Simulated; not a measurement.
**Barriers and T(E) in SiC/Be2C/TaC**

Is SiC/Be2C/TaC a contact for electrons or for holes? The semiconductor is SiC zinc blende(111), undoped, with its far face capped by hydrogen, and the metal is TaC rock salt(111), with Be2C fluorite(111) between them (whole trilayers). After relaxation the nearest pair at the metal is C–Be at 2.22 Å, at a slant. The common net has a side of 3.097 Å, which strains the semiconductor by +0.0 %, the layer between by +1.1 % and the metal by -2.2 %, against typed lattice constants near PBE's. The first steps treat the bulk crystals alone.

Main program and level: unnamed code; PBE DFT, plane waves, PAW files, in the first sound run; inputs show where later runs differ.

**1. Starting point**

The structure is cubic, space group F-43m (No. 216). Conventional cell: a = 4.380 Å, b = 4.380 Å, c = 4.380 Å, α = 90.00°, β = 90.00°, γ = 90.00°. Nearest to Si lie 4 C at 1.90 Å. Nearest to C lie 4 Si at 1.90 Å. Farther neighbours are not listed.

**2. The strained electrode, electrode SiC zinc blende(111)**

The electrode is held to the junction's net and relaxed along the normal; its spacing is used for the ideal lead layers.

File input.yaml:

```yaml
crystal:
  lattice:
    - [3.097, 0.0, 0.0]
    - [-1.5485, 2.6820806755, 0.0]
    - [0.0, 0.0, 7.5866014998]
  atoms:
    - { symbol: Si, position: [0.0, 0.0, 0.0] }
    - { symbol: C, position: [0.0, 0.0, 0.25] }
    - { symbol: Si, position: [0.3333333333, 0.6666666667, 0.3333333333] }
    - { symbol: C, position: [0.3333333333, 0.6666666667, 0.5833333333] }
    - { symbol: Si, position: [0.6666666667, 0.3333333333, 0.6666666667] }
    - { symbol: C, position: [0.6666666667, 0.3333333333, 0.9166666667] }
kpoints:
  mp_grid: { grid: [12, 12, 4] }
scf:
  occupations: { method: fermi_dirac, width: 0.1 }
  max_iter: 150
hamiltonian:
  xc: pbe
relax:
  f_tol: 0.01
  max_steps: 40
  cell: { fix: [a, b, angles] }
```

Run with:

```sh
$ dft run input.yaml --threads 4 --pin off --max-ram 16384MiB --backend cpu --events-out ev --progress --plain --runs-dir out
```

Numbers of over 12 decimals in the logs are rounded to 6 here.

The log of the run:

```text
Engine: dft, aarch64-unknown-linux-gnu
Pseudopotentials: kind: paw
Pseudopotential: Si, paw, valence charge 4, recommended cutoff 420 eV (normal), Si.paw
Pseudopotential: C, paw, valence charge 4, recommended cutoff 420 eV (normal), C.paw
Functional definition: PBE
  parameter kappa = 0.804
  parameter beta = 0.066725
  exchange = pbe_x(kappa = kappa, mu = beta*pi^2/3)
  correlation = pbe_c(beta = beta)
Crystal: 6 atoms, lattice volume = 63.017 Å³
Basis set: ecut = 420 eV, 1225 PW (Γ), exchange–correlation on 48×48×108 points (8 copies of the dense FFT grid, shifted against one another)
Bands: 18, of which v1, the nominal top of the filled ones, is band 12 counted from 1 (11 counted from 0)
Symmetry: 18 space group operations
Space group: R3m (ITA 160), of the structure as read, at distance tolerance 4.0e-5 Å
k-points: 69 of 576 (time reversal used)
Non-local potential: Si, projectors of the file, l = 0: 2, l = 1: 2, l = 2: 2
Non-local potential: C, projectors of the file, l = 0: 2, l = 1: 2, l = 2: 1
PAW form: soft (Blöchl's): semilocal exchange-correlation on the pseudo side does not see the compensation charge
PAW one-centre angular grid: Si, 110 points (default); XC on 64 Gauss nodes
PAW one-centre angular grid: C, 110 points (default); XC on 64 Gauss nodes
Initial density: superposition of atomic densities (neutral atoms: chi_scale 0, normalization atom), corrected by the library's trained network
Initial wavefunctions: pseudopotential atomic-orbital guess
Functional: x = pbe(κ = 0.804, μ = 0.219515), c = pbe(β = 0.066725)
SCF iter   1: F=—  HF=-2661.480583 eV  |F-HF|=—  |Δ(HF+E_count)|=         —  Δρ=2.38e-3  dr2=3.80e-3  ethr=1.77e-3  ⟨swp⟩=5.7  Hψ=7146  notcnv=0
preconditioner: auto → none  [insulator: Δε(μ)=1.348 eV  Ē_g=11.854 eV  σ=0.100 eV  W_gap=1.00  n_scr=4 (ndim 8)  ℏωp=22.9 eV  f_vac=0.000  D(μ)=0.00/eV (n_scr^D=0)  ε∞_Penn≈4.7]
SCF iter   2: F=—  HF=-2661.480514 eV  |F-HF|=—  |Δ(HF+E_count)|=   6.86e-5  Δρ=5.54e-4  dr2=5.85e-5  ethr=1.58e-5  ⟨swp⟩=2.3  Hψ=2590  notcnv=0
SCF iter   3: F=—  HF=-2661.480679 eV  |F-HF|=—  |Δ(HF+E_count)|=   1.65e-4  Δρ=2.58e-4  dr2=1.20e-5  ethr=2.44e-7  ⟨swp⟩=2.8  Hψ=1980  notcnv=0
iter 4 did not close the SCF: its close was put off for the readings that it lacked (scf_convergence_deferred on its scf_iter line)
SCF iter   4: F=-2661.480725 eV  HF=-2661.480725 eV  |F-HF|=1.88e-7  |Δ(HF+E_count)|=   4.61e-5  Δρ=1.36e-5  dr2=5.17e-8  ethr=5.01e-8  ⟨swp⟩=2.0  Hψ=1946  notcnv=0
iter 5 did not close the SCF: its close was put off for the readings that it lacked (scf_convergence_deferred on its scf_iter line)
SCF iter   5: F=-2661.480725 eV  HF=-2661.480725 eV  |F-HF|=7.41e-10  |Δ(HF+E_count)|=   2.12e-7  Δρ=1.49e-6  dr2=9.24e-10  ethr=2.16e-10  ⟨swp⟩=2.0  Hψ=1968  notcnv=0
SCF iter   6: F=-2661.480725 eV  HF=-2661.480725 eV  |F-HF|=3.09e-11  |Δ(HF+E_count)|=  8.72e-10  Δρ=2.40e-7  dr2=2.16e-11  ethr=3.85e-12  ⟨swp⟩=1.4  Hψ=3467  notcnv=0
SCF 1 converged in 6 iterations: F = -2661.480725 eV  dr2 = 2.16e-11
  greatest PAW one-centre occupation: 0.643 electrons in one spin orbital (limit 2), on the C atom at site 5 (counted from 0), in its partial waves of l = 0
relax step   1: F+E_penalty+E_count = -2661.48072521 eV  Δ(F+E_penalty+E_count) = +0.000e0 eV  max|allowed force component| = 6.019e-4 eV/Å  Δτ_max = 0.0000 Å  P = -0.028 GPa  Ω = 63.017 Å³  fix = [a, b, alpha, beta, gamma]  reactions: a -0.015, b -0.015 GPa  (6 SCF iters, dr2 threshold 1.00e-7 eV, accepted)
Crystal: 6 atoms, lattice volume = 63.013 Å³
Initial density: handed on by an earlier stage of this run
Initial wavefunctions: those handed on with the density
iter 1 solved again at ethr=1.37e-9 eV; its pass at ethr=3.10e-3 eV (dr2=3.29e-7 eV) is discarded
SCF iter   1: F=—  HF=-2661.480711 eV  |F-HF|=—  |Δ(HF+E_count)|=         —  Δρ=2.20e-5  dr2=3.34e-7  ethr=1.37e-9  ⟨swp⟩=2.7  Hψ=6870  notcnv=0
preconditioner: auto → none  [insulator: Δε(μ)=1.373 eV  Ē_g=11.864 eV  σ=0.100 eV  W_gap=1.00  n_scr=4 (ndim 8)  ℏωp=22.9 eV  f_vac=0.000  D(μ)=0.00/eV (n_scr^D=0)  ε∞_Penn≈4.7]
SCF iter   2: F=—  HF=-2661.480735 eV  |F-HF|=—  |Δ(HF+E_count)|=   2.39e-5  Δρ=5.92e-6  dr2=1.72e-8  ethr=1.37e-9  ⟨swp⟩=2.0  Hψ=2070  notcnv=0
iter 3 did not close the SCF: its close was put off for the readings that it lacked (scf_convergence_deferred on its scf_iter line)
SCF iter   3: F=-2661.480735 eV  HF=-2661.480735 eV  |F-HF|=8.64e-11  |Δ(HF+E_count)|=   4.45e-9  Δρ=1.91e-6  dr2=1.30e-9  ethr=7.19e-11  ⟨swp⟩=2.1  Hψ=2054  notcnv=0
iter 4 did not close the SCF: its close was put off for the readings that it lacked (scf_convergence_deferred on its scf_iter line)
SCF iter   4: F=-2661.480735 eV  HF=-2661.480735 eV  |F-HF|=1.64e-11  |Δ(HF+E_count)|=  2.50e-11  Δρ=3.09e-7  dr2=2.37e-11  ethr=5.40e-12  ⟨swp⟩=2.0  Hψ=2072  notcnv=0
iter 5 did not close the SCF: its close was put off for the readings that it lacked (scf_convergence_deferred on its scf_iter line)
SCF iter   5: F=-2661.480735 eV  HF=-2661.480735 eV  |F-HF|=9.09e-13  |Δ(HF+E_count)|=  1.86e-11  Δρ=2.91e-8  dr2=3.26e-13  ethr=1.00e-12  ⟨swp⟩=1.0  Hψ=1242  notcnv=0
iter 6 did not close the SCF: its close was put off for the readings that it lacked (scf_convergence_deferred on its scf_iter line)
SCF iter   6: F=-2661.480735 eV  HF=-2661.480735 eV  |F-HF|=4.55e-13  |Δ(HF+E_count)|=  4.55e-13  Δρ=5.73e-9  dr2=1.10e-14  ethr=1.00e-12  ⟨swp⟩=1.0  Hψ=1242  notcnv=0
SCF iter   7: F=-2661.480735 eV  HF=-2661.480735 eV  |F-HF|=0.00e0  |Δ(HF+E_count)|=  1.36e-12  Δρ=1.24e-9  dr2=7.56e-16  ethr=1.00e-12  ⟨swp⟩=1.0  Hψ=2760  notcnv=0
SCF 2 converged in 7 iterations: F = -2661.480735 eV  dr2 = 7.56e-16
relax step   2: F+E_penalty+E_count = -2661.48073472 eV  Δ(F+E_penalty+E_count) = -9.504e-6 eV  max|allowed force component| = 1.022e-3 eV/Å  Δτ_max = 0.0000 Å  P = -0.011 GPa  Ω = 63.013 Å³  energy of the carried Pulay correction = +8.637e-6 eV  fix = [a, b, alpha, beta, gamma]  reactions: a -0.010, b -0.010 GPa  (7 SCF iters, dr2 threshold 7.10e-9 eV, accepted)
Initial wavefunctions: pseudopotential atomic-orbital guess (no wavefunctions were taken with the density)
iter 1 solved again at ethr=7.88e-8 eV; its pass at ethr=3.10e-3 eV (dr2=1.89e-5 eV) is discarded
SCF iter   1: F=—  HF=-2661.480711 eV  |F-HF|=—  |Δ(HF+E_count)|=         —  Δρ=4.10e-6  dr2=4.73e-9  ethr=7.88e-8  ⟨swp⟩=3.0  Hψ=10492  notcnv=0
eigensolver tolerance schedule: the retry pair's looser diagonalisation over-reported the residual by 3996.91 of it (diagonalisation noise at 0.11 of the residual, at the tolerance the schedule requests for it); recorded, not acted on — ethr = c·dr2/N_el stays at c = 1.0e-1
SCF iter   2: F=—  HF=-2661.480735 eV  |F-HF|=—  |Δ(HF+E_count)|=   2.40e-5  Δρ=2.24e-6  dr2=1.79e-9  ethr=1.97e-11  ⟨swp⟩=3.0  Hψ=2815  notcnv=0
SCF iter   3: F=—  HF=-2661.480735 eV  |F-HF|=—  |Δ(HF+E_count)|=  2.13e-10  Δρ=1.44e-6  dr2=6.54e-10  ethr=7.44e-12  ⟨swp⟩=1.0  Hψ=1242  notcnv=0
SCF iter   4: F=—  HF=-2661.480735 eV  |F-HF|=—  |Δ(HF+E_count)|=  4.27e-11  Δρ=9.20e-7  dr2=2.44e-10  ethr=2.73e-12  ⟨swp⟩=1.0  Hψ=1242  notcnv=0
SCF iter   5: F=—  HF=-2661.480735 eV  |F-HF|=—  |Δ(HF+E_count)|=  1.82e-12  Δρ=7.00e-7  dr2=1.37e-10  ethr=1.02e-12  ⟨swp⟩=1.0  Hψ=1242  notcnv=0
SCF iter   6: F=—  HF=-2661.480735 eV  |F-HF|=—  |Δ(HF+E_count)|=  9.09e-13  Δρ=5.39e-7  dr2=8.16e-11  ethr=1.00e-12  ⟨swp⟩=1.0  Hψ=1242  notcnv=0
iter 7 did not close the SCF: its close was put off for the readings that it lacked (scf_convergence_deferred on its scf_iter line)
SCF iter   7: F=-2661.480735 eV  HF=-2661.480735 eV  |F-HF|=1.82e-12  |Δ(HF+E_count)|=  9.09e-13  Δρ=2.86e-7  dr2=2.31e-11  ethr=1.00e-12  ⟨swp⟩=1.0  Hψ=1242  notcnv=0
iter 8 did not close the SCF: its close was put off for the readings that it lacked (scf_convergence_deferred on its scf_iter line)
SCF iter   8: F=-2661.480735 eV  HF=-2661.480735 eV  |F-HF|=4.55e-13  |Δ(HF+E_count)|=  9.09e-13  Δρ=1.04e-7  dr2=3.04e-12  ethr=1.00e-12  ⟨swp⟩=1.0  Hψ=1242  notcnv=0
iter 9 did not close the SCF: its close was put off for the readings that it lacked (scf_convergence_deferred on its scf_iter line)
SCF iter   9: F=-2661.480735 eV  HF=-2661.480735 eV  |F-HF|=4.55e-13  |Δ(HF+E_count)|=  9.09e-13  Δρ=3.64e-8  dr2=3.63e-13  ethr=1.00e-12  ⟨swp⟩=1.0  Hψ=1242  notcnv=0
iter 10 did not close the SCF: its close was put off for the readings that it lacked (scf_convergence_deferred on its scf_iter line)
SCF iter  10: F=-2661.480735 eV  HF=-2661.480735 eV  |F-HF|=1.36e-12  |Δ(HF+E_count)|=  4.55e-13  Δρ=3.81e-10  dr2=8.67e-17  ethr=1.00e-12  ⟨swp⟩=1.0  Hψ=1242  notcnv=0
SCF iter  11: F=-2661.480735 eV  HF=-2661.480735 eV  |F-HF|=9.09e-13  |Δ(HF+E_count)|=  9.09e-13  Δρ=4.02e-10  dr2=8.26e-17  ethr=1.00e-12  ⟨swp⟩=1.0  Hψ=2766  notcnv=0
SCF 3 converged in 11 iterations: F = -2661.480735 eV  dr2 = 8.26e-17
relax step   3: F+E_penalty+E_count = -2661.48073472 eV  Δ(F+E_penalty+E_count) = +2.274e-12 eV  max|allowed force component| = 1.022e-3 eV/Å  Δτ_max = 0.0000 Å  P = -0.012 GPa  Ω = 63.013 Å³  fix = [a, b, alpha, beta, gamma]  reactions: a -0.011, b -0.011 GPa  stress off target by 1.37e-2 GPa on what of the cell is left free  SCF on the basis re-selected at this cell (its energy is not comparable with the rows above)  (11 SCF iters)
basis re-selected at this cell: Δ(F+E_penalty+E_count) = +2.274e-12 eV, ΔP = -0.000 GPa vs the last step (what re-selecting the basis moved, of the pressure what is left beyond the Pulay correction that the steps carried, after the strain that the cell walked since its last selection, with what the two solves' SCF thresholds leave and, on support functions, any second-order correction that the steps lacked; it is no  [...]
SCF converged after 11 iterations
Free energy (F): -2661.480735 eV
Harris-Foulkes:  -2661.480735 eV  (|F-HF|=9.09e-13)
Internal energy: -2661.480680 eV  (E = F + TS)
E sigma→0 (E₀):  -2661.480708 eV
Entropy (-TS):   -0.000054 eV (-0.009 meV/atom)
Fermi energy:    10.071551 eV
--- Per-component energies (eV) ---
  E_band       = 82.509951
  E_kinetic    = 404.742827
  E_local      = -315.956988  (includes V_loc(G=0)·N_el)
  E_nonlocal   = 154.990211
  E_hartree    = 96.611039
  E_xc         = -315.708293
  E_vxc        = -327.066085  (∫ρ·V_xc dr)
  E_paw        = -1836.062422  (= ΣΔE_a)
  E_vpaw       = -27.422126  (= ΣTr[D̂ρ^β])
  E_aug_tail   = 0.000034  (compensation charges beyond the density's cutoff)
  E_ewald      = -850.097088
  E_smearing   = -0.000054  (= −TS)
  E_closure    = 0.000000  (closes the sum)
  Σ components = -2661.480735   (vs F -2661.480735, Δ=0.00e0)
--- Forces (eV/Å), atoms counted from 1 ---
  atom   1  Si    -0.00000000     0.00000000     0.00102225
  atom   2  C      0.00000000    -0.00000000    -0.00102214
  atom   3  Si    -0.00000000     0.00000000     0.00102225
  atom   4  C      0.00000000    -0.00000000    -0.00102214
  atom   5  Si    -0.00000000     0.00000000     0.00102225
  atom   6  C      0.00000000    -0.00000000    -0.00102214
  max |Σ_I F_I| component: 3.54e-7 eV/Å
--- Stress (GPa, compression-positive) ---
       -0.010601       0.000000      -0.000000
        0.000000      -0.010601      -0.000000
       -0.000000      -0.000000      -0.013740
  P = ⅓ Tr σ = -0.0116 GPa (-0.116 kbar)
--- Relaxed structure (2 steps of the walk, 2 accepted, 1 SCFs on fresh bases) ---
  F+E_penalty+E_count = -2661.48073472 eV   max|allowed force component| = 1.022e-3 eV/Å   (the final SCF, on the basis selected at the relaxed cell)
  cell:  # Å, volume = 63.0125 Å³
    - [3.097000, 0, 0]
    - [-1.548500, 2.682081, 0]
    - [0, 0, 7.586017]
  atoms:
    - { symbol: Si, position: [0, 0, -3.873759538431512e-6] }
    - { symbol: C, position: [0, 0, 0.250004] }
    - { symbol: Si, position: [0.333333, 0.666667, 0.333329] }
    - { symbol: C, position: [0.333333, 0.666667, 0.583337] }
    - { symbol: Si, position: [0.666667, 0.333333, 0.666663] }
    - { symbol: C, position: [0.666667, 0.333333, 0.916671] }
```

The job ended after 7.2 s (4 threads of Arm Neoverse V1, shared host; peak memory 0.43 GiB).

Little changed from the start: no atom moved by 0.005 Å and no cell edge by 0.1 %.

Numbers from this step:

```yaml
free_energy: -2661.4807 eV
fermi_energy: 10.07 eV
pressure: -0.01165 GPa
```

**3. Layer spacing of the electrode, electrode TaC rock salt(111)**

System of this step: TaC. The structure is trigonal, space group R-3m (No. 166). Conventional cell: a = 3.097 Å, b = 3.097 Å, c = 7.881 Å, α = 90.00°, β = 90.00°, γ = 120.00°. Nearest to Ta lie 6 C at 2.22 Å. Nearest to C lie 6 Ta at 2.22 Å. Farther neighbours are not listed.

The electrode is held to the junction's net and relaxed along the normal; its spacing is used for the ideal lead layers.

input.yaml, the sections that differ from step 2:

```yaml
crystal:
  lattice:
    - [3.097, 0.0, 0.0]
    - [-1.5485, 2.6820806755, 0.0]
    - [0.0, 0.0, 7.8810501371]
  atoms:
    - { symbol: Ta, position: [0.0, 0.0, 0.0] }
    - { symbol: C, position: [0.3333333333, 0.6666666667, 0.1666666667] }
    - { symbol: Ta, position: [0.6666666667, 0.3333333333, 0.3333333333] }
    - { symbol: C, position: [0.0, 0.0, 0.5] }
    - { symbol: Ta, position: [0.3333333333, 0.6666666667, 0.6666666667] }
    - { symbol: C, position: [0.6666666667, 0.3333333333, 0.8333333333] }
# kpoints, scf, hamiltonian, relax: as in step 2
```

The log of the run:

```text
[...]
Crystal: 6 atoms, lattice volume = 65.463 Å³
Basis set: ecut = 420 eV, 1263 PW (Γ), exchange–correlation on 48×48×108 points (8 copies of the dense FFT grid, shifted against one another)
Bands: 32, of which v1, the nominal top of the filled ones, is band 26 counted from 1 (25 counted from 0)
Symmetry: 36 space group operations
[...]
k-points: 69 of 576
[...]
SCF iter   1: F=—  HF=-30553.066335 eV  |F-HF|=—  |Δ(HF+E_count)|=         —  Δρ=1.98e-3  dr2=1.59e-3  ethr=1.77e-3  ⟨swp⟩=5.3  Hψ=8981  notcnv=0
[...]
SCF iter   6: F=-30553.066419 eV  HF=-30553.066419 eV  |F-HF|=5.75e-10  |Δ(HF+E_count)|=   1.79e-9  Δρ=2.36e-6  dr2=2.33e-9  ethr=1.95e-10  ⟨swp⟩=2.9  Hψ=7526  notcnv=0
SCF 1 converged in 6 iterations: F = -30553.066419 eV  dr2 = 2.33e-9
[...]
relax step   1: F+E_penalty+E_count = -30553.06641936 eV  Δ(F+E_penalty+E_count) = +0.000e0 eV  max|allowed force component| = 1.011e-26 eV/Å  Δτ_max = 0.0000 Å  P = +9.322 GPa  Ω = 65.463 Å³  fix = [a, b, alpha, beta, gamma]  reactions: a +14.243, b +14.243 GPa  (6 SCF iters, dr2 threshold 1.00e-7 eV, accepted)
Crystal: 6 atoms, lattice volume = 65.354 Å³
[...]
SCF iter   4: F=-30553.066641 eV  HF=-30553.066641 eV  |F-HF|=1.02e-9  |Δ(HF+E_count)|=   2.00e-7  Δρ=5.19e-6  dr2=1.36e-8  ethr=1.18e-9  ⟨swp⟩=4.0  Hψ=6996  notcnv=0
SCF 2 converged in 4 iterations: F = -30553.066641 eV  dr2 = 1.36e-8
relax step   2: F+E_penalty+E_count = -30553.06664083 eV  Δ(F+E_penalty+E_count) = -2.215e-4 eV  max|allowed force component| = 2.094e-26 eV/Å  Δτ_max = 0.0000 Å  P = +9.923 GPa  Ω = 65.354 Å³  energy of the carried Pulay correction = +2.106e-4 eV  fix = [a, b, alpha, beta, gamma]  reactions: a +14.639, b +14.639 GPa  (4 SCF iters, dr2 threshold 6.00e-7 eV, accepted)
Crystal: 6 atoms, lattice volume = 65.407 Å³
[...]
SCF iter   3: F=-30553.066619 eV  HF=-30553.066619 eV  |F-HF|=7.07e-8  |Δ(HF+E_count)|=   3.88e-7  Δρ=1.77e-5  dr2=1.67e-7  ethr=1.18e-9  ⟨swp⟩=4.3  Hψ=7017  notcnv=0
SCF 3 converged in 3 iterations: F = -30553.066619 eV  dr2 = 1.67e-7
relax step   3: F+E_penalty+E_count = -30553.06661938 eV  Δ(F+E_penalty+E_count) = +2.145e-5 eV  max|allowed force component| = 4.832e-27 eV/Å  Δτ_max = 0.0000 Å  P = +9.631 GPa  Ω = 65.407 Å³  energy of the carried Pulay correction = +1.085e-4 eV  fix = [a, b, alpha, beta, gamma]  reactions: a +14.447, b +14.447 GPa  (3 SCF iters, dr2 threshold 6.00e-7 eV, accepted)
[...]
SCF iter   4: F=-30553.066508 eV  HF=-30553.066508 eV  |F-HF|=0.00e0  |Δ(HF+E_count)|=  1.27e-10  Δρ=2.32e-7  dr2=2.59e-11  ethr=1.00e-12  ⟨swp⟩=4.8  Hψ=7626  notcnv=0
SCF 4 converged in 4 iterations: F = -30553.066508 eV  dr2 = 2.59e-11
relax step   4: F+E_penalty+E_count = -30553.06650755 eV  Δ(F+E_penalty+E_count) = +1.118e-4 eV  max|allowed force component| = 4.967e-28 eV/Å  Δτ_max = 0.0000 Å  P = +9.629 GPa  Ω = 65.407 Å³  fix = [a, b, alpha, beta, gamma]  reactions: a +14.445, b +14.445 GPa  stress off target by 5.01e-3 GPa on what of the cell is left free  SCF on the basis re-selected at this cell (its energy is not comparable with the rows above)  (4 SCF iters)
[...]
SCF converged after 4 iterations
Free energy (F): -30553.066508 eV
[...]
Internal energy: -30553.006641 eV  (E = F + TS)
E sigma→0 (E₀):  -30553.036574 eV
Entropy (-TS):   -0.059866 eV (-9.978 meV/atom)
Fermi energy:    20.313219 eV
[...]
--- Stress (GPa, compression-positive) ---
       14.445397       0.000000       0.000000
        0.000000      14.445397      -0.000000
        0.000000       0.000000      -0.005007
  P = ⅓ Tr σ = 9.6286 GPa (96.286 kbar)
--- Relaxed structure (3 steps of the walk, 3 accepted, 1 SCFs on fresh bases) ---
[...]
cell:  # Å, volume = 65.4070 Å³
    - [3.097000, 0, 0]
    - [-1.548500, 2.682081, 0]
    - [0, 0, 7.874284]
  atoms:
    - { symbol: Ta, position: [0, 0, 0] }
    - { symbol: C, position: [0.333333, 0.666667, 0.166667] }
    - { symbol: Ta, position: [0.666667, 0.333333, 0.333333] }
    - { symbol: C, position: [0, 0, 0.500000] }
    - { symbol: Ta, position: [0.333333, 0.666667, 0.666667] }
    - { symbol: C, position: [0.666667, 0.333333, 0.833333] }
```

Wall time 6.9 s (4 threads); peak memory 0.44 GiB; 26 s of CPU time.

Little changed from the start: no atom moved by 0.005 Å and no cell edge by 0.1 %.

Numbers from this step:

- free energy: -30553.0665 eV
- Fermi energy: 20.31 eV
- pressure: 9.629 GPa

(Continued in part 2 of 5.)

[Logs are printed without paths, hosts, clocks, repeated set-up lines and the standing remarks that a program may print on its own settings, such as how far it seeks lower states.]

[Hosts, paths, dates, database ids (printed as entryN), source tags and the programs' standing remarks are cut or masked in the printed files.]
